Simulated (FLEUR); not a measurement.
# Cr: which magnetic order is lowest, part 2 of 3

A self-consistent run ends on one state, which hangs on the start. Several orders of Cr are started in FLEUR and their energies compared.

FLEUR MaX-R8.1; LDA (VWN); all-electron FLAPW, Dirac cores, scalar-relativistic bands.

So far. Step 2 (Run 1 (ferro ++)): After 23 cycles the seed has died away: no moment is left.

## 3. Start 2: antiferro +-

An opposed order shows whether neighbours prefer unlike signs.

Input file inp.xml:

```
<?xml version="1.0" encoding="UTF-8" standalone="no"?>
<fleurInput fleurInputVersion="0.39">
   <comment>
      Cr
   </comment>
   <calculationSetup>
      <cutoffs Kmax="3.6" Gmax="10.8" GmaxXC="10.8" numbands="0"/>
      <scfLoop itmax="90" minDistance="0.00002" maxIterBroyd="15" imix="Anderson" alpha="0.05" precondParam="0.0" spinf="2.0" sdNocoIR="T"/>
      <coreElectrons ctail="T" frcor="F" kcrel="0" coretail_lmax="0"/>
      <xcFunctional name="vwn" relativisticCorrections="F"/>
      <magnetism jspins="2"/>
      <soc l_soc="F" theta="0.0" phi="0.0" spav="F"/>
      <expertModes spex="0" secvar="F"/>
      <geometryOptimization l_f="F" forcealpha="1.0" forcemix="BFGS" epsdisp="0.00001" epsforce="0.00001"/>
      <ldaU l_linMix="F" mixParam="0.05" spinf="1.0"/>
   </calculationSetup>
   <cell>
      <bzIntegration valenceElectrons="28.0" mode="hist" fermiSmearingEnergy="0.00183747">
         <kPointListSelection listName="default-1"/>
         <xi:include xmlns:xi="http://www.w3.org/2001/XInclude" href="kpts.xml"> </xi:include>
      </bzIntegration>
      <xi:include xmlns:xi="http://www.w3.org/2001/XInclude" href="sym.xml"> </xi:include>
      <bulkLattice scale="1.0">
         <bravaisMatrix>
            <row-1>    5.6104066726405621     0.0000000000000000     0.0000000000000000</row-1>
            <row-2>    0.0000000000000000     5.6104066726405621     0.0000000000000000</row-2>
            <row-3>    0.0000000000000000     0.0000000000000000     5.6104066726405621</row-3>
         </bravaisMatrix>
      </bulkLattice>
   </cell>
   <atomSpecies>
      <species name="Chromium (2.500" element="Cr" atomicNumber="24">
         <mtSphere radius="2.37" gridPoints="783" logIncrement="0.015"/>
         <atomicCutoffs lmax="8" lnonsphr="6"/>
         <electronConfig flipSpins="F">
            <coreConfig>(1s1/2) (2s1/2) (2p1/2) (2p3/2)</coreConfig>
            <valenceConfig>(3s1/2) (3p1/2) (3p3/2) (4s1/2) (3d3/2) (3d5/2)</valenceConfig>
            <stateOccupation state="(4s1/2)" spinUp="0.5" spinDown="0.5"/>
            <stateOccupation state="(3d3/2)" spinUp="1.0" spinDown="1.0"/>
            <stateOccupation state="(3d5/2)" spinUp="2.75" spinDown="0.25"/>
         </electronConfig>
         <energyParameters s="4" p="4" d="3" f="4"/>
         <lo type="SCLO" l="0" n="3" eDeriv="0"/>
         <lo type="SCLO" l="1" n="3" eDeriv="0"/>
      </species>
      <species name="Chromium (-2.500" element="Cr" atomicNumber="24">
         <mtSphere radius="2.37" gridPoints="783" logIncrement="0.015"/>
         <atomicCutoffs lmax="8" lnonsphr="6"/>
         <electronConfig flipSpins="F">
            <coreConfig>(1s1/2) (2s1/2) (2p1/2) (2p3/2)</coreConfig>
            <valenceConfig>(3s1/2) (3p1/2) (3p3/2) (4s1/2) (3d3/2) (3d5/2)</valenceConfig>
            <stateOccupation state="(4s1/2)" spinUp="0.5" spinDown="0.5"/>
            <stateOccupation state="(3d3/2)" spinUp="1.0" spinDown="1.0"/>
            <stateOccupation state="(3d5/2)" spinUp="0.25" spinDown="2.75"/>
         </electronConfig>
         <energyParameters s="4" p="4" d="3" f="4"/>
         <lo type="SCLO" l="0" n="3" eDeriv="0"/>
         <lo type="SCLO" l="1" n="3" eDeriv="0"/>
      </species>
   </atomSpecies>
   <atomGroups>
      <atomGroup species="Chromium (2.500">
         <relPos label="                   1">.0000000000 .0000000000 .0000000000</relPos>
         <force calculate="T" relaxXYZ="TTT"/>
      </atomGroup>
      <atomGroup species="Chromium (-2.500">
         <relPos label="                   2">1.000/2.000 1.000/2.000 1.000/2.000</relPos>
         <force calculate="T" relaxXYZ="TTT"/>
      </atomGroup>
   </atomGroups>
   <output dos="F" band="F" slice="F">
      <bandDOS minEnergy="-.5*Htr" maxEnergy="0.5*Htr" sigma="0.015" storeEVData="T"/>
      <plotting iplot="0" polar="F">
         <plot TwoD="T" vec1="  1.0  0.0  0.0" vec2="  0.0  1.0  0.0" vec3="  0.0  0.0  1.0" zero="  0.0  0.0  0.0" file="plot"/>
      </plotting>
      <moessbauerParams electricFieldGradient="F" isomerShift="F" coreHyperfine="F" valenceHyperfine="F"/>
   </output>
</fleurInput>
```

Input file crystal.txt:

```
Cr
&input film=F cartesian=F /
2.96889935510  0.00000000000  0.00000000000
0.00000000000  2.96889935510  0.00000000000
0.00000000000  0.00000000000  2.96889935510
1.8897261246
1.0 1.0 1.0

2
24 0.00000000000  0.00000000000  0.00000000000 : 2.500
24 0.50000000000  0.50000000000  0.50000000000 : -2.500

&kpt div1=10 div2=10 div3=10 gamma=T /
```

Started as:

```bash
OMP_NUM_THREADS=1 inpgen -f crystal.txt > inpgen.log  # inp.xml is then edited as shown
OMP_NUM_THREADS=1 mpirun -n 4 fleur_MPI > fleur.log
```

Log:

```text
[banner, memory and clock lines left out]
Welcome to FLEUR        (www.flapw.de)
      MaX-Release 8.1          (www.max-centre.eu)

 ========== k-point set info ==========
 Selected k-point list: default-1
 k-point list type: mesh
 10 x 10 x 10
 Number of k points: 56

 ------------Calculation Setup---------------------------
 Number of PE/node        :            4
 Number of OMP-threads    :            1
 k-points in parallel     :            4
 pe's per k-point         :            1
 No of k-point loops      :           14
 Eigenvalue solver        :       lapack
 Number of basis functions:          162
 Approximate size of matrices (H+S) per k-point:         0.000 GB
 Iteration:     1   Distance:      37.23212285 me/bohr^3
 Iteration:     2   Distance:      32.16029223 me/bohr^3
 Iteration:     3   Distance:      12.30270684 me/bohr^3
 Iteration:     4   Distance:      20.15615083 me/bohr^3
 Iteration:     5   Distance:       2.12186721 me/bohr^3
 Iteration:     6   Distance:       2.54308900 me/bohr^3
 Iteration:     7   Distance:       1.70960488 me/bohr^3
 Iteration:     8   Distance:       2.55157620 me/bohr^3
 Iteration:     9   Distance:       0.63462607 me/bohr^3
 Iteration:    10   Distance:       0.58115931 me/bohr^3
 Iteration:    11   Distance:       0.92917951 me/bohr^3
 Iteration:    12   Distance:       0.20928229 me/bohr^3
 Iteration:    13   Distance:       0.06227654 me/bohr^3
 Iteration:    14   Distance:       0.00701239 me/bohr^3
 Iteration:    15   Distance:       0.00646232 me/bohr^3
 Iteration:    16   Distance:       0.00618693 me/bohr^3
 Iteration:    17   Distance:       0.00153034 me/bohr^3
 Iteration:    18   Distance:       0.00075320 me/bohr^3
 Iteration:    19   Distance:       0.00047067 me/bohr^3
 Iteration:    20   Distance:       0.00031149 me/bohr^3
 Iteration:    21   Distance:       0.00059602 me/bohr^3
 Iteration:    22   Distance:       0.00053394 me/bohr^3
 Iteration:    23   Distance:       0.00001707 me/bohr^3

 ********************************************************************
 Run finished successfully
 Stop message:
   all done
 ********************************************************************

--- out.xml (last complete iteration) ---
<iteration numberForCurrentRun="   23" overallNumber="   23">
         [... left out ...]
         <bandgap value="0.0235116612" units="eV"/>
         <sumValenceSingleParticleEnergies value="-20.3053306756" units="Htr"/>
         <FermiEnergy value="0.3516179995" units="Htr"/>
         <valenceDensity>
            <mtCharges spin="1">
               <mtCharge atomType="1" total="7.0542705" s="1.1888280" p="3.1760005" d="2.6768786" f="0.0100268"/>
               <mtCharge atomType="2" total="5.7375666" s="1.1768529" p="3.1732177" d="1.3685837" f="0.0150914"/>
            </mtCharges>
            <mtCharges spin="2">
               <mtCharge atomType="1" total="5.7375666" s="1.1768529" p="3.1732177" d="1.3685837" f="0.0150914"/>
               <mtCharge atomType="2" total="7.0542705" s="1.1888280" p="3.1760005" d="2.6768786" f="0.0100268"/>
            </mtCharges>
            <spinDependentCharge spin="1" total="14.0000000" interstitial="1.2081629" mtSpheres="12.7918371"/>
            <spinDependentCharge spin="2" total="14.0000000" interstitial="1.2081629" mtSpheres="12.7918371"/>
            <totalCharge value="28.0000000000"/>
         </valenceDensity>
         [... left out ...]
         <magneticMomentsInMTSpheres units="muBohr">
            <globalMagMoment atomType="1" vec="0.00000   0.00000   1.31670"/>
            <localMagMoment atomType="1" vec="0.00000   0.00000   1.31670"/>
            <globalMagMoment atomType="2" vec="0.00000   0.00000  -1.31670"/>
            <localMagMoment atomType="2" vec="0.00000   0.00000  -1.31670"/>
         </magneticMomentsInMTSpheres>
         [... left out ...]
         <totalEnergy value="    -2097.7661483815" units="Htr">
            <sumOfEigenvalues value="    -1218.8926208963">
               <coreElectrons value="-1198.5872902208"/>
               <valenceElectrons value="-20.3053306756"/>
            </sumOfEigenvalues>
            <densityCoulombPotentialIntegral value="-3215.7599504036"/>
            <densityEffectivePotentialIntegral value="-3339.3979752077"/>
            <chargeDenXCDenIntegral value="-93.4295382335"/>
            <FockExchangeEnergyValence value="0.0000000000"/>
            <FockExchangeEnergyCore value="0.0000000000"/>
         [... left out ...]
            <tkbTimesEntropy value="0.0002309103"/>
            <freeEnergy value="-2097.7663792918"/>
            <extrapolationTo0K value="-2097.7662638366"/>
         </totalEnergy>
         <densityConvergence units="me/bohr^3">
            <chargeDensity spin="1" distance="0.0000090891"/>
            <chargeDensity spin="2" distance="0.0000092198"/>
            <overallChargeDensity distance="0.0000066306"/>
            <spinDensity distance="0.0000170665"/>
         </densityConvergence>
      </iteration>
```

Run time: 6.8 s. Hardware: 4 MPI ranks of Intel Xeon 6975P-C (Granite Rapids), shared host; peak memory 0.21 GiB.

This step gave:

```
free energy                                                       : -57083.1312 eV
program's band gap on this mesh (in a metal only a level spacing) : 0.02351 eV
magnetization                                                     : 0 μB
final state                                                       : antiferromagnetic
largest moment                                                    : 1.317 μB
```

It lies 23.7 meV a seeded atom under the first start, and its largest moment is 1.32 μB against 0 μB.

## 4. Run 3 (antiferro q=(1/2,1/2,1/2) +-+-)

Reversing part of the moments tests the sign of the couplings between them.

This order needs a doubled cell of 4 atoms. The mesh is halved along the doubled vector, so that both cells sample the same points. The k list default-1 (kpts.xml, not shown) is a Γ-centred 5×10×10 mesh.

Changes to inp.xml since step 3:

```diff
@@ -17,3 +17,3 @@
    <cell>
-      <bzIntegration valenceElectrons="28.0" mode="hist" fermiSmearingEnergy="0.00183747">
+      <bzIntegration valenceElectrons="56.0" mode="hist" fermiSmearingEnergy="0.00183747">
          <kPointListSelection listName="default-1"/>
@@ -24,5 +24,5 @@
          <bravaisMatrix>
-            <row-1>    5.6104066726405621     0.0000000000000000     0.0000000000000000</row-1>
-            <row-2>    0.0000000000000000     5.6104066726405621     0.0000000000000000</row-2>
-            <row-3>    0.0000000000000000     0.0000000000000000     5.6104066726405621</row-3>
+            <row-1>   11.2208133452811243     0.0000000000000000     0.0000000000000000</row-1>
+            <row-2>    5.6104066726405621     5.6104066726405621     0.0000000000000000</row-2>
+            <row-3>    5.6104066726405621     0.0000000000000000     5.6104066726405621</row-3>
          </bravaisMatrix>
@@ -62,3 +62,4 @@
       <atomGroup species="Chromium (2.500">
-         <relPos label="                   1">.0000000000 .0000000000 .0000000000</relPos>
+         <relPos label="                   1">1.000/8.000 -1.000/4.000 -1.000/4.000</relPos>
+         <relPos label="                   3">-1.000/8.000 1.000/4.000 1.000/4.000</relPos>
          <force calculate="T" relaxXYZ="TTT"/>
@@ -66,3 +67,4 @@
       <atomGroup species="Chromium (-2.500">
-         <relPos label="                   2">1.000/2.000 1.000/2.000 1.000/2.000</relPos>
+         <relPos label="                   2">-3.000/8.000 -1.000/4.000 -1.000/4.000</relPos>
+         <relPos label="                   4">3.000/8.000 1.000/4.000 1.000/4.000</relPos>
          <force calculate="T" relaxXYZ="TTT"/>
```

Input file crystal.txt:

```
Cr
&input film=F cartesian=F /
5.93779871020  0.00000000000  0.00000000000
2.96889935510  2.96889935510  0.00000000000
2.96889935510  0.00000000000  2.96889935510
1.8897261246
1.0 1.0 1.0

4
24 0.00000000000  0.00000000000  0.00000000000 : 2.500
24 0.50000000000  0.00000000000  0.00000000000 : -2.500
24 0.75000000000  0.50000000000  0.50000000000 : 2.500
24 0.25000000000  0.50000000000  0.50000000000 : -2.500

&kpt div1=5 div2=10 div3=10 gamma=T /
```

Log:

```text
[banner, memory and clock lines left out]
Welcome to FLEUR        (www.flapw.de)
      MaX-Release 8.1          (www.max-centre.eu)

 ========== k-point set info ==========
 Selected k-point list: default-1
 k-point list type: mesh
 0 x 0 x 0
 Number of k points: 64

 [... set-up left out ...]
 Iteration:     1   Distance:      37.46156070 me/bohr^3
 Iteration:     2   Distance:      32.22862949 me/bohr^3
 Iteration:     3   Distance:      14.37637535 me/bohr^3
 Iteration:     4   Distance:      27.32688554 me/bohr^3
 Iteration:     5   Distance:      17.85843993 me/bohr^3
[...]
<sumOfEigenvalues value="    -2438.3238115072">
               <coreElectrons value="-2397.5156437797"/>
               <valenceElectrons value="-40.8081677275"/>
            </sumOfEigenvalues>
         [... left out ...]
            <freeEnergy value="-4195.5292771058"/>
            <extrapolationTo0K value="-4195.5288085496"/>
         </totalEnergy>
         <densityConvergence units="me/bohr^3">
            <chargeDensity spin="1" distance="0.0000034498"/>
            <chargeDensity spin="2" distance="0.0000034494"/>
            <overallChargeDensity distance="0.0000031711"/>
            <spinDensity distance="0.0000061272"/>
         </densityConvergence>
      </iteration>
```

Elapsed: 33 s, on 4 MPI ranks; peak memory 0.26 GiB.

The spin moment in the muffin-tin sphere vanishes on all atoms.

This step gave:

| Quantity | Value |
| --- | --- |
| free energy | -114166.1677 eV |
| program's band gap on this mesh (in a metal only a level spacing) | 0.01099 eV |
| final state | non-magnetic |

It ends in the same state without moments as the first start; the 8.2e-6 meV a seeded atom between them is numerical noise.

## 5. Order 4, typed as antiferro q=(0,0,1/2) +-+-

An opposed order shows whether neighbours prefer unlike signs.

This order needs a doubled cell of 4 atoms. The mesh is halved along the doubled vector, so that both cells sample the same points. The k list default-1 (kpts.xml, not shown) is a Γ-centred 10×10×5 mesh.

Changes to inp.xml since step 4:

```diff
@@ -24,5 +24,5 @@
          <bravaisMatrix>
-            <row-1>   11.2208133452811243     0.0000000000000000     0.0000000000000000</row-1>
-            <row-2>    5.6104066726405621     5.6104066726405621     0.0000000000000000</row-2>
-            <row-3>    5.6104066726405621     0.0000000000000000     5.6104066726405621</row-3>
+            <row-1>    5.6104066726405621     0.0000000000000000     0.0000000000000000</row-1>
+            <row-2>    0.0000000000000000     5.6104066726405621     0.0000000000000000</row-2>
+            <row-3>    0.0000000000000000     0.0000000000000000    11.2208133452811243</row-3>
          </bravaisMatrix>
@@ -62,4 +62,4 @@
       <atomGroup species="Chromium (2.500">
-         <relPos label="                   1">1.000/8.000 -1.000/4.000 -1.000/4.000</relPos>
-         <relPos label="                   3">-1.000/8.000 1.000/4.000 1.000/4.000</relPos>
+         <relPos label="                   1">-1.000/4.000 -1.000/4.000 -1.000/8.000</relPos>
+         <relPos label="                   3">1.000/4.000 1.000/4.000 1.000/8.000</relPos>
          <force calculate="T" relaxXYZ="TTT"/>
@@ -67,4 +67,4 @@
       <atomGroup species="Chromium (-2.500">
-         <relPos label="                   2">-3.000/8.000 -1.000/4.000 -1.000/4.000</relPos>
-         <relPos label="                   4">3.000/8.000 1.000/4.000 1.000/4.000</relPos>
+         <relPos label="                   2">-1.000/4.000 -1.000/4.000 3.000/8.000</relPos>
+         <relPos label="                   4">1.000/4.000 1.000/4.000 -3.000/8.000</relPos>
          <force calculate="T" relaxXYZ="TTT"/>
```

Input file crystal.txt:

```
Cr
&input film=F cartesian=F /
2.96889935510  0.00000000000  0.00000000000
0.00000000000  2.96889935510  0.00000000000
0.00000000000  0.00000000000  5.93779871020
1.8897261246
1.0 1.0 1.0

4
24 0.00000000000  0.00000000000  0.00000000000 : 2.500
24 0.00000000000  0.00000000000  0.50000000000 : -2.500
24 0.50000000000  0.50000000000  0.25000000000 : 2.500
24 0.50000000000  0.50000000000  0.75000000000 : -2.500

&kpt div1=10 div2=10 div3=5 gamma=T /
```

Log:

```text
[banner, memory and clock lines left out]
Welcome to FLEUR        (www.flapw.de)
      MaX-Release 8.1          (www.max-centre.eu)

 ========== k-point set info ==========
 Selected k-point list: default-1
 k-point list type: mesh
 0 x 0 x 0
 Number of k points: 64

 [... set-up left out ...]
 Iteration:     1   Distance:      37.50343639 me/bohr^3
 Iteration:     2   Distance:      32.25873693 me/bohr^3
 Iteration:     3   Distance:      14.27214567 me/bohr^3
 Iteration:     4   Distance:      28.62017465 me/bohr^3
 Iteration:     5   Distance:       9.46766958 me/bohr^3
[...]
<sumOfEigenvalues value="    -2438.3237984854">
               <coreElectrons value="-2397.5156371965"/>
               <valenceElectrons value="-40.8081612889"/>
            </sumOfEigenvalues>
         [... left out ...]
            <freeEnergy value="-4195.5292770919"/>
            <extrapolationTo0K value="-4195.5288085327"/>
         </totalEnergy>
         <densityConvergence units="me/bohr^3">
            <chargeDensity spin="1" distance="0.0000051392"/>
            <chargeDensity spin="2" distance="0.0000051923"/>
            <overallChargeDensity distance="0.0000038113"/>
            <spinDensity distance="0.0000096029"/>
         </densityConvergence>
      </iteration>
```

The job ended after 26 s (4 MPI ranks; peak memory 0.26 GiB; 1.7 min of CPU time).

This step gave:

```
free energy                                                       : -114166.1677 eV
program's band gap on this mesh (in a metal only a level spacing) : 0 eV
final state                                                       : non-magnetic
```

It ends in the same state without moments as the first start; the 1.0e-4 meV a seeded atom between them is numerical noise.

(Part 2 of 3 ends here.)

[Logs and program files are shortened in this print: banners, set-up blocks, solver, clock and traceback lines can be left out without a mark of their own.]

[Logs are printed without paths, hosts, clocks, repeated set-up lines and the standing remarks that a program may print on its own settings, such as how far it seeks lower states.]

[Hosts, paths, dates, database ids (printed as entryN), source tags and the programs' standing remarks are cut or masked in the printed files.]

[Where a cell is said to come from a database of computed structures, the database is the Materials Project.]
